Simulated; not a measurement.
# 4-layer Cl-GaAs-Cl chair (AA) in a perpendicular field

Wanted: the out-of-plane response of the 4-layer Cl-GaAs-Cl chair (AA). A positive field points along +c.

Calculated with an electronic-structure code; plane-wave DFT, PBEsol-D3(BJ), built-in PAW.

## 1. Starting point

The cell holds 16 atoms: 8 Cl, 4 As and 4 Ga. Its edges and angles: a = 3.977 Å, b = 3.977 Å, c = 91.613 Å, α = 90.0°, β = 90.0°, γ = 120.0°. Regions: layer 1: Cl-GaAs-Cl chair, 4 atoms (2 Cl, 1 As and 1 Ga); layer 2: Cl-GaAs-Cl chair, 4 atoms (2 Cl, 1 As and 1 Ga); layer 3: Cl-GaAs-Cl chair, 4 atoms (2 Cl, 1 As and 1 Ga); layer 4: Cl-GaAs-Cl chair, 4 atoms (2 Cl, 1 As and 1 Ga). Vacuum lies along c.

## 2. Relaxation

The starting cell is a guess, so the in-plane lattice and the atoms are relaxed first, with the slab cut off from its images along the normal.

Contents of input.yaml:

```yaml
crystal:
  lattice:
    - [3.9765, 0.0, 0.0]
    - [-1.98825, 3.4437500181, 0.0]
    - [0.0, 0.0, 91.6133333312]
  atoms:
    - { symbol: Cl, position: [0.6666666667, 0.3333333333, 0.3345582885] }
    - { symbol: As, position: [0.6666666667, 0.3333333333, 0.3586814147] }
    - { symbol: Ga, position: [0.3333333333, 0.6666666667, 0.3674501528] }
    - { symbol: Cl, position: [0.3333333333, 0.6666666667, 0.3919007422] }
    - { symbol: Cl, position: [0.6666666667, 0.3333333333, 0.4257386116] }
    - { symbol: As, position: [0.6666666667, 0.3333333333, 0.4498617377] }
    - { symbol: Ga, position: [0.3333333333, 0.6666666667, 0.4586304759] }
    - { symbol: Cl, position: [0.3333333333, 0.6666666667, 0.4830810654] }
    - { symbol: Cl, position: [0.6666666667, 0.3333333333, 0.5169189346] }
    - { symbol: As, position: [0.6666666667, 0.3333333333, 0.5410420608] }
    - { symbol: Ga, position: [0.3333333333, 0.6666666667, 0.549810799] }
    - { symbol: Cl, position: [0.3333333333, 0.6666666667, 0.5742613884] }
    - { symbol: Cl, position: [0.6666666667, 0.3333333333, 0.6080992578] }
    - { symbol: As, position: [0.6666666667, 0.3333333333, 0.6322223839] }
    - { symbol: Ga, position: [0.3333333333, 0.6666666667, 0.6409911221] }
    - { symbol: Cl, position: [0.3333333333, 0.6666666667, 0.6654417115] }
  periodic: [true, true, false]
kpoints:
  mp_grid: { grid: [12, 12, 1] }
hamiltonian:
  xc: pbesol
  dispersion: d3bj
scf:
  occupations: { method: fermi_dirac, width: 0.05 }
  convergence: { dr2_threshold: 1.0e-09 }
relax:
  f_tol: 0.004
  max_steps: 90
  cell: {}
output:
  write_potential: true
  write_density: true
  volumetric_format: npy
```

Run with:

```bash
$ dft run input.yaml --threads 4 --pin off --max-ram 12288MiB --backend cpu --events-out ev --progress --plain --runs-dir out
```

Numbers of over 12 decimals in the logs are rounded to 6 here.

Output:

```text
Warning: relax.cell: scf.convergence.dr2_threshold = 1e-9 eV is looser than the 9.84515513075e-11 eV advised for a relaxation that steers and ends on the stress (1e-10 eV for each atom of the cell: 16, times the square of relax.cell.stress_2d_tol = 0.05 N/m over 40.3 Å (the atoms' height at the walk's start and 5 Å past either face), 1.240e-2 GPa, over a crystal's default 0.05). What an SCF threshold leaves in a stress goes as its square root, and in the free energy as the threshold itself, and one threshold admits the most on a small cell: [figures from the program's tests cut] Set scf.convergence.dr2_threshold to 9.84515513075e-11 eV or tighter. [rest of the remark cut]
Engine: dft, aarch64-unknown-linux-gnu
Pseudopotentials: kind: paw
Pseudopotential: Cl, paw, valence charge 7, recommended cutoff 420 eV (normal), Cl.paw
Pseudopotential: As, paw, valence charge 15, recommended cutoff 420 eV (normal), As.paw
Pseudopotential: Ga, paw, valence charge 13, recommended cutoff 420 eV (normal), Ga.paw
Functional definition: PBEsol
  exchange = pbesol_x
  correlation = pbesol_c
Crystal: 16 atoms, lattice volume = 1254.560 Å³
Basis set: ecut = 420 eV, 24739 PW (Γ), exchange–correlation on 54×54×1250 points (8 copies of the dense FFT grid, shifted against one another)
Bands: 101, of which v1, the nominal top of the filled ones, is band 84 counted from 1 (83 counted from 0)
Symmetry: 6 space group operations
Space group: P3m1 (ITA 156), of the structure as read, at distance tolerance 1.1e-4 Å
k-points: 19 of 144 (time reversal used)
Non-local potential: Cl, projectors of the file, l = 0: 2, l = 1: 2, l = 2: 2
Non-local potential: As, projectors of the file, l = 0: 2, l = 1: 2, l = 2: 3, l = 3: 1
Non-local potential: Ga, projectors of the file, l = 0: 2, l = 1: 2, l = 2: 3, l = 3: 1
PAW form: soft (Blöchl's): semilocal exchange-correlation on the pseudo side does not see the compensation charge
PAW frozen core: Cl, regenerated for the run's functional, and the local potential with it (the file was generated under x = pbe(κ = 0.804, μ = 0.219515), c = pbe(β = 0.066725))
PAW frozen core: As, regenerated for the run's functional, and the local potential with it (the file was generated under x = pbe(κ = 0.804, μ = 0.219515), c = pbe(β = 0.066725))
PAW frozen core: Ga, regenerated for the run's functional, and the local potential with it (the file was generated under x = pbe(κ = 0.804, μ = 0.219515), c = pbe(β = 0.066725))
PAW one-centre angular grid: Cl, 110 points (default); XC on 64 Gauss nodes
PAW one-centre angular grid: As, 590 points (default); XC on 64 Gauss nodes
PAW one-centre angular grid: Ga, 590 points (default); XC on 64 Gauss nodes
Initial density: superposition of atomic densities (neutral atoms: chi_scale 0, normalization atom), corrected by the library's trained network
Initial wavefunctions: pseudopotential atomic-orbital guess
Functional: x = pbesol(κ = 0.804, μ = 0.123457), c = pbesol(β = 0.046)
SCF iter   1: F=—  HF=-42722.697093 eV  |F-HF|=—  |Δ(HF+E_count)|=         —  Δρ=2.50e-3  dr2=3.13e-1  ethr=1.77e-3  ⟨swp⟩=9.3  Hψ=9505  notcnv=0  defer=52
preconditioner: auto → Resta (q_TF=auto, 1.951 Å⁻¹)  ε∞=1.9  [insulator: Δε(μ)=0.525 eV  Ē_g=12.614 eV  σ=0.050 eV  W_gap=0.99  n_scr=182 (ndim 8)  ℏωp=11.9 eV  f_vac=0.644  D(μ)=0.01/eV (n_scr^D=0)  ε∞_Penn≈1.9  vacuum switching on, ρ_ref=1.2e-2 e/Å³]
SCF iter   2: F=—  HF=-42723.969240 eV  |F-HF|=—  |Δ(HF+E_count)|=    1.27e0  Δρ=1.43e-2  dr2=5.11e2  ethr=1.86e-4  ⟨swp⟩=4.4  Hψ=3902  notcnv=0  defer=170  recentre
preconditioner: auto → LDOS  [metal: Δε(μ)=0.037 eV  Ē_g=12.416 eV  σ=0.050 eV  W_gap=0.18  n_scr=182 (ndim 8)  ℏωp=11.9 eV  f_vac=0.643  D(μ)=5.61/eV (n_scr^D=26)  β→1.0]
SCF iter   3: F=—  HF=-42722.682803 eV  |F-HF|=—  |Δ(HF+E_count)|=    1.29e0  Δρ=2.07e-3  dr2=2.62e-1  ethr=1.86e-4  ⟨swp⟩=3.3  Hψ=2939  notcnv=0  defer=130
SCF iter   4: F=—  HF=-42722.673235 eV  |F-HF|=—  |Δ(HF+E_count)|=   9.57e-3  Δρ=1.77e-3  dr2=2.21e-1  ethr=1.56e-4  ⟨swp⟩=1.2  Hψ=2234  notcnv=0  defer=127
SCF iter   5: F=—  HF=-42722.651888 eV  |F-HF|=—  |Δ(HF+E_count)|=   2.13e-2  Δρ=7.61e-4  dr2=1.33e-1  ethr=1.32e-4  ⟨swp⟩=2.0  Hψ=2158  notcnv=0  defer=127
SCF iter   6: F=—  HF=-42722.646821 eV  |F-HF|=—  |Δ(HF+E_count)|=   5.07e-3  Δρ=3.05e-4  dr2=8.70e-2  ethr=7.90e-5  ⟨swp⟩=1.8  Hψ=2298  notcnv=0  defer=146
SCF iter   7: F=—  HF=-42722.646043 eV  |F-HF|=—  |Δ(HF+E_count)|=   7.78e-4  Δρ=2.13e-4  dr2=6.78e-2  ethr=5.18e-5  ⟨swp⟩=1.2  Hψ=1865  notcnv=0  defer=150
SCF iter   8: F=—  HF=-42722.645244 eV  |F-HF|=—  |Δ(HF+E_count)|=   7.99e-4  Δρ=1.54e-4  dr2=5.00e-2  ethr=4.03e-5  ⟨swp⟩=1.2  Hψ=1772  notcnv=0  defer=150
SCF iter   9: F=—  HF=-42722.644301 eV  |F-HF|=—  |Δ(HF+E_count)|=   9.43e-4  Δρ=1.14e-4  dr2=2.92e-2  ethr=2.98e-5  ⟨swp⟩=1.5  Hψ=1874  notcnv=0  defer=150
SCF iter  10: F=—  HF=-42722.643710 eV  |F-HF|=—  |Δ(HF+E_count)|=   5.91e-4  Δρ=1.31e-4  dr2=2.26e-2  ethr=1.74e-5  ⟨swp⟩=2.0  Hψ=2029  notcnv=0  defer=150
SCF iter  11: F=—  HF=-42722.643300 eV  |F-HF|=—  |Δ(HF+E_count)|=   4.10e-4  Δρ=4.81e-5  dr2=7.36e-4  ethr=1.34e-5  ⟨swp⟩=1.7  Hψ=2316  notcnv=0  defer=139
SCF iter  12: F=—  HF=-42722.643272 eV  |F-HF|=—  |Δ(HF+E_count)|=   2.72e-5  Δρ=1.94e-5  dr2=2.09e-4  ethr=4.38e-7  ⟨swp⟩=1.9  Hψ=2339  notcnv=0  defer=139
SCF iter  13: F=—  HF=-42722.643273 eV  |F-HF|=—  |Δ(HF+E_count)|=   2.29e-7  Δρ=1.26e-5  dr2=6.94e-5  ethr=1.24e-7  ⟨swp⟩=1.7  Hψ=1883  notcnv=0  defer=139
SCF iter  14: F=—  HF=-42722.643271 eV  |F-HF|=—  |Δ(HF+E_count)|=   2.03e-6  Δρ=6.15e-6  dr2=5.33e-5  ethr=4.13e-8  ⟨swp⟩=1.6  Hψ=1909  notcnv=0  defer=139
SCF iter  15: F=—  HF=-42722.643275 eV  |F-HF|=—  |Δ(HF+E_count)|=   4.03e-6  Δρ=2.23e-6  dr2=1.72e-6  ethr=3.17e-8  ⟨swp⟩=1.4  Hψ=1829  notcnv=0  defer=139
SCF iter  16: F=—  HF=-42722.643200 eV  |F-HF|=—  |Δ(HF+E_count)|=   7.43e-5  Δρ=1.32e-6  dr2=1.08e-7  ethr=1.02e-9  ⟨swp⟩=2.6  Hψ=2468  notcnv=0  defer=139
SCF iter  17: F=—  HF=-42722.643200 eV  |F-HF|=—  |Δ(HF+E_count)|=   9.65e-9  Δρ=6.13e-7  dr2=3.05e-8  ethr=6.43e-11  ⟨swp⟩=2.9  Hψ=2850  notcnv=0  defer=139
SCF iter  18: F=—  HF=-42722.643200 eV  |F-HF|=—  |Δ(HF+E_count)|=   4.11e-9  Δρ=6.01e-7  dr2=2.29e-8  ethr=1.81e-11  ⟨swp⟩=2.5  Hψ=3489  notcnv=0  defer=139
SCF iter  19: F=-42722.643200 eV  HF=-42722.643200 eV  |F-HF|=3.45e-9  |Δ(HF+E_count)|=   2.84e-9  Δρ=1.86e-7  dr2=8.64e-10  ethr=1.00e-12  ⟨swp⟩=9.1  Hψ=14624  notcnv=0
SCF 1 converged in 19 iterations: F = -42722.643200 eV  dr2 = 8.64e-10
[...]
SCF iter   4: F=—  HF=-42723.217278 eV  |F-HF|=—  |Δ(HF+E_count)|=   4.76e-5  Δρ=3.85e-6  dr2=3.48e-7  ethr=2.46e-9  ⟨swp⟩=2.4  Hψ=3103  notcnv=0  defer=5
SCF iter   5: F=—  HF=-42723.217283 eV  |F-HF|=—  |Δ(HF+E_count)|=   5.19e-6  Δρ=1.38e-6  dr2=9.57e-8  ethr=2.07e-10  ⟨swp⟩=3.3  Hψ=3920  notcnv=0  defer=5
SCF iter   6: F=—  HF=-42723.217285 eV  |F-HF|=—  |Δ(HF+E_count)|=   1.59e-6  Δρ=7.77e-7  dr2=3.65e-8  ethr=5.70e-11  ⟨swp⟩=2.7  Hψ=3114  notcnv=0  defer=5
SCF iter   7: F=—  HF=-42723.217285 eV  |F-HF|=—  |Δ(HF+E_count)|=   5.07e-7  Δρ=3.02e-7  dr2=3.55e-9  ethr=2.17e-11  ⟨swp⟩=2.4  Hψ=2372  notcnv=0  defer=5
iter 8 met the thresholds in force, and the SCF goes on: an eigenvalue changes by 5.98 meV, over its tolerance of 1.24 meV (output.eigenvalues, Limitations)
SCF iter   8: F=-42723.217285 eV  HF=-42723.217285 eV  |F-HF|=5.49e-8  |Δ(HF+E_count)|=   4.24e-8  Δρ=1.41e-7  dr2=8.29e-10  ethr=1.00e-12  ⟨swp⟩=21.2  Hψ=14707  notcnv=0
iter 9 met the thresholds in force, and the SCF goes on: an eigenvalue changes by 3.18 meV, over its tolerance of 1.13 meV (output.eigenvalues, Limitations)
SCF iter   9: F=-42723.217285 eV  HF=-42723.217285 eV  |F-HF|=3.00e-8  |Δ(HF+E_count)|=   2.56e-8  Δρ=7.39e-8  dr2=2.33e-10  ethr=1.00e-12  ⟨swp⟩=7.4  Hψ=11197  notcnv=0
Mixer restart at iter 9: flushing history
SCF iter  10: F=-42723.217285 eV  HF=-42723.217285 eV  |F-HF|=4.52e-8  |Δ(HF+E_count)|=   3.24e-8  Δρ=2.38e-7  dr2=4.41e-8  ethr=1.00e-12  ⟨swp⟩=2.3  Hψ=2412  notcnv=0  κ⁻¹=1.0e0(r=1)
SCF iter  11: F=-42723.217285 eV  HF=-42723.217285 eV  |F-HF|=4.44e-9  |Δ(HF+E_count)|=   2.84e-9  Δρ=1.38e-7  dr2=7.35e-9  ethr=1.00e-12  ⟨swp⟩=2.0  Hψ=2230  notcnv=0  κ⁻¹=1.7e-2(r=2)
SCF iter  12: F=-42723.217285 eV  HF=-42723.217285 eV  |F-HF|=1.39e-9  |Δ(HF+E_count)|=  9.97e-10  Δρ=2.41e-8  dr2=8.03e-11  ethr=1.00e-12  ⟨swp⟩=9.1  Hψ=11541  notcnv=0
SCF 14 converged in 12 iterations: F = -42723.217285 eV  dr2 = 8.03e-11
relax step  14: F+E_penalty+E_count = -42723.21728532 eV  Δ(F+E_penalty+E_count) = -1.881e-3 eV  max|allowed force component| = 1.284e-3 eV/Å  Δτ_max = 0.0000 Å  P = +0.017 N/m  Ω = 1304.578 Å³  fix = [c, alpha, beta]  reactions: c +0.000 N/m  stress off target by 1.72e-2 N/m on what of the cell is left free  SCF on the basis re-selected at this cell (its energy is not comparable with the rows above)  (12 SCF iters)
basis re-selected at this cell: Δ(F+E_penalty+E_count) = -1.881e-3 eV, ΔP = +0.013 N/m vs the last step (what re-selecting the basis moved, of the pressure what is left beyond the Pulay correction that the steps carried, after the strain that the cell walked since its last selection, with what the two solves' SCF thresholds leave and, on support functions, any second-order correction that the steps lacked; it is no measure of the basis error at this ecutwfc). The dense FFT grid was sized anew with the basis: this SCF ran on 30×30×625 points, the steps before it on 27×27×625, so part of this shift can come from that change (see relax.cell in the input reference). [rest of the remark cut]
WARN: The output density's exchange-correlation potential varies sharply where the density is thin. Do not read a vacuum level from v_tot or v_xc, or from such a field of the output density. On a cell that repeats whose density bears no net charge and no dipole along the vacuum's axis use v_es (v_loc + v_h of the components); under efield.dipole_correction with no amplitude use v_es + v_field, which holds any externa [...]
SCF converged after 12 iterations
an eigenvalue changed by more than its tolerance at an iteration that met the thresholds in force, so the SCF went on 2 times, its first undamped step at iteration 9: the last check found none over its tolerance
Free energy (F): -42723.217285 eV
Harris-Foulkes:  -42723.217285 eV  (|F-HF|=1.39e-9)
Internal energy: -42723.213245 eV  (E = F + TS)
E sigma→0 (E₀):  -42723.215265 eV
Entropy (-TS):   -0.004040 eV (-0.253 meV/atom)
Fermi energy:    -5.632679 eV
--- Per-component energies (eV) ---
  E_band       = -3591.205498
  E_kinetic    = 2156.943616
  E_local      = -2344751.269838  (includes V_loc(G=0)·N_el)
  E_nonlocal   = -731.691064
  E_hartree    = 1170975.571727
  E_xc         = -1429.724003
  E_vxc        = -1510.994944  (∫ρ·V_xc dr)
  E_paw        = -20107.874237  (= ΣΔE_a)
  E_vpaw       = -705.344050  (= ΣTr[D̂ρ^β])
  E_aug_tail   = 0.000284  (compensation charges beyond the density's cutoff)
  E_ewald      = 1151159.617103
  E_disp       = -2.731915  (pairwise vdW)
  E_core_change = 7.945083  (= ΣΔE_core)
  E_smearing   = -0.004040  (= −TS)
  E_closure    = 0.000000  (closes the sum)
  Σ components = -42723.217285   (vs F -42723.217285, Δ=0.00e0)
--- Forces (eV/Å), atoms counted from 1 ---
  atom   1  Cl     0.00000000     0.00000000     0.00034189
  atom   2  As     0.00000000     0.00000000    -0.00039748
  atom   3  Ga    -0.00000000     0.00000000     0.00071168
  atom   4  Cl     0.00000000     0.00000000    -0.00073480
  atom   5  Cl    -0.00000000     0.00000000     0.00104560
  atom   6  As    -0.00000000     0.00000000    -0.00099868
  atom   7  Ga     0.00000000     0.00000000    -0.00070043
  atom   8  Cl     0.00000000     0.00000000    -0.00030386
  atom   9  Cl    -0.00000000     0.00000000     0.00092058
  atom  10  As     0.00000000     0.00000000    -0.00007067
  atom  11  Ga     0.00000000     0.00000000     0.00062893
  atom  12  Cl    -0.00000000     0.00000000    -0.00049011
  atom  13  Cl    -0.00000000     0.00000000     0.00082697
  atom  14  As    -0.00000000     0.00000000    -0.00128426
  atom  15  Ga     0.00000000     0.00000000    -0.00017707
  atom  16  Cl    -0.00000000     0.00000000     0.00068190
  max |Σ_I F_I| component: 1.80e-7 eV/Å
--- 2D stress c σ (N/m, compression-positive) ---
        0.017156       0.000000      -0.000000
        0.000000       0.017156      -0.000000
       -0.000000      -0.000000       0.000000
  P = ½ c Tr σ = 0.0172 N/m
--- Band table (eV; the first three rows and the last of 19) ---
  k-point 0: bands = [... 80 lower, -6.1477, -6.1477, -6.1225, -5.6527, -5.6527, -5.5847, -5.1686, -5.1204, ... 13 higher]
  k-point 1: bands = [... 80 lower, -6.6865, -6.2280, -6.1895, -5.7306, -5.4895, -5.1020, -4.9156, -4.5157, ... 13 higher]
  k-point 2: bands = [... 80 lower, -6.8783, -6.7918, -6.4132, -5.9102, -4.9924, -4.7219, -4.3434, -4.1911, ... 13 higher]
  k-point 18: bands = [... 80 lower, -7.6509, -7.6154, -7.6083, -7.0962, -4.2459, -3.6557, -3.1824, -2.6932, ... 13 higher]
  the weakly bound empty levels are not read free of the cell's end (no_gap_told)
--- Relaxed structure (13 steps of the walk, 12 accepted, 1 SCFs on fresh bases) ---
  F+E_penalty+E_count = -42723.21728532 eV   max|allowed force component| = 1.284e-3 eV/Å   (the final SCF, on the basis selected at the relaxed cell)
  cell:  # Å, volume = 1304.5777 Å³
    - [4.054995, 0, 0]
    - [-2.027498, 3.511729, 0]
    - [0, 0, 91.6133333312]
  atoms:
    - { symbol: Cl, position: [0.666667, 0.333333, 0.348007] }
    - { symbol: As, position: [0.666667, 0.333333, 0.371706] }
    - { symbol: Ga, position: [0.333333, 0.666667, 0.379549] }
    - { symbol: Cl, position: [0.333333, 0.666667, 0.402945] }
    - { symbol: Cl, position: [0.666667, 0.333333, 0.430926] }
    - { symbol: As, position: [0.666667, 0.333333, 0.454578] }
    - { symbol: Ga, position: [0.333333, 0.666667, 0.462481] }
    - { symbol: Cl, position: [0.333333, 0.666667, 0.485880] }
    - { symbol: Cl, position: [0.666667, 0.333333, 0.513785] }
    - { symbol: As, position: [0.666667, 0.333333, 0.537427] }
    - { symbol: Ga, position: [0.333333, 0.666667, 0.545355] }
    - { symbol: Cl, position: [0.333333, 0.666667, 0.568752] }
    - { symbol: Cl, position: [0.666667, 0.333333, 0.596737] }
    - { symbol: As, position: [0.666667, 0.333333, 0.620374] }
    - { symbol: Ga, position: [0.333333, 0.666667, 0.628430] }
    - { symbol: Cl, position: [0.333333, 0.666667, 0.651761] }
```

Elapsed: 27 min, on 4 threads of Arm Neoverse V1, shared host; peak memory 4 GiB.

The steps of the relaxation:

```
step  energy less that of the first step (eV)  largest force component (eV/Å)  volume (Å³)
   1                                   0.0000                          1.4013      1254.56
   2                                  -0.3974                          0.4859      1301.33
   3                                  -0.4629                          0.1023      1304.29
   4                                  -0.4928                          0.0785      1302.46
   5                                  -0.5172                          0.0704      1301.64
   6                                  -0.5431                          0.0388      1301.79
   7                                  -0.5666                          0.0300      1302.31
   8                                  -0.5710                          0.0326      1303.44
   9                                  -0.5716                          0.0379      1304.39
  10                                  -0.5721                          0.0115      1304.74
  11                                  -0.5718                          0.0227      1304.06
  12                                  -0.5722                          0.0021      1304.54
  13                                  -0.5722                          0.0013      1304.58
 14*                                  -0.5741                          0.0013      1304.58
```

Relaxation steps marked * repeat the geometry before them on a plane-wave basis chosen anew for their cell, so energy and pressure can jump there. Relaxation step 11 was tried and not accepted.

Forces are held to the 6 operations that the run works with; a distortion that breaks them can't arise in this run.

```
cell as run  before  after  change
      a (Å)   3.977  4.055  +2.0 %
      b (Å)   3.977  4.055  +2.0 %
```

The atoms that moved most (Å, along periodic axes as changes of fractional coordinates times the final cell, across vacuum about the mean position):

```
atom     dx     dy      dz  length
Cl16  0.000  0.000  -1.253   1.253
 Cl1  0.000  0.000   1.232   1.232
 As2  0.000  0.000   1.193   1.193
Ga15  0.000  0.000  -1.151   1.151
 Ga3  0.000  0.000   1.108   1.108
As14  0.000  0.000  -1.085   1.085
Cl13  0.000  0.000  -1.041   1.041
 Cl4  0.000  0.000   1.012   1.012
```

Final coordinates:

```cif
data_structure
_symmetry_space_group_name_H-M 'P 1'
_symmetry_Int_Tables_number 1
_cell_length_a 4.0550
_cell_length_b 4.0550
_cell_length_c 91.6133
_cell_angle_alpha 90.000
_cell_angle_beta 90.000
_cell_angle_gamma 120.000
_cell_volume 1304.58
loop_
_atom_site_label
_atom_site_type_symbol
_atom_site_fract_x
_atom_site_fract_y
_atom_site_fract_z
_atom_site_occupancy
Cl1 Cl 0.66667 0.33333 0.34801 1
As2 As 0.66667 0.33333 0.37171 1
Ga3 Ga 0.33333 0.66667 0.37955 1
Cl4 Cl 0.33333 0.66667 0.40294 1
Cl5 Cl 0.66667 0.33333 0.43093 1
As6 As 0.66667 0.33333 0.45458 1
Ga7 Ga 0.33333 0.66667 0.46248 1
Cl8 Cl 0.33333 0.66667 0.48588 1
Cl9 Cl 0.66667 0.33333 0.51378 1
As10 As 0.66667 0.33333 0.53743 1
Ga11 Ga 0.33333 0.66667 0.54535 1
Cl12 Cl 0.33333 0.66667 0.56875 1
Cl13 Cl 0.66667 0.33333 0.59674 1
As14 As 0.66667 0.33333 0.62037 1
Ga15 Ga 0.33333 0.66667 0.62843 1
Cl16 Cl 0.33333 0.66667 0.65176 1
```

This step gave:

```
energy at zero smearing : -42723.2153 eV
```

The lattice constant a goes from 3.977 to 4.055 Å.

(Continued in part 2 of 3.)

[Logs are printed without paths, hosts, clocks, repeated set-up lines and the standing remarks that a program may print on its own settings, such as how far it seeks lower states.]

[Hosts, paths, dates, database ids (printed as entryN), source tags and the programs' standing remarks are cut or masked in the printed files.]

[Maps of the electrostatic potential energy from the program leave out the sawtooth potential of an applied field or a dipole correction, so their vacuum need not be flat; planar profiles and work functions include it.]
